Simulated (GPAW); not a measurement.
Computed results, one entry a study.

```json
{"subject": "1T-SnSeTe monolayer in an electric field", "lattice_ang": [[3.9752, -0.0, 0.0], [-1.9876, 3.4426, 0.0], [0.0, 0.0, 19.4109]], "atoms": [["Te", 0.6667, 0.3333, 0.4121], ["Sn", 0.0, 1.0, 0.5075], ["Se", 0.3333, 0.6667, 0.5879]], "method": "GPAW, PAW setups; slab in vacuum (and 2 further levels or steps)", "program": "GPAW 26.7.0", "settings_of_one_run": "mode pw, cutoff 400 eV, PBE, k mesh (9, 9), fermi-dirac smearing, smearing width 0.05 eV, nbands 200, dipole on, probe 5.8 Å, vac 8 Å", "cost": "9 runs, 17 min in all on 1 thread of Arm Neoverse V2, shared host (the runs of this entry)", "notes": "The relaxation of atoms and cell ran in a fully periodic cell without the dipole layer, so the atoms of this polar layer felt a small spurious field. The layer’s cell and atoms come from the relaxation; spin-orbit coupling and temperature are left out.", "results": {"work_function_upper_and_lower_face": "5.399 and 5.032 eV", "dipole_along_the_normal": "-0.0278 e Å", "induced_dipole_per_field": "0.436 e Å per V/Å", "out_of_plane_polarisability_per_area_alpha_eps_0_a": "5.77 Å"}}
```

[Logs are printed without paths, hosts, clocks, repeated set-up lines and the standing remarks that a program may print on its own settings, such as how far it seeks lower states.]

[Hosts, paths, dates, database ids (printed as entryN), source tags and the programs' standing remarks are cut or masked in the printed files.]
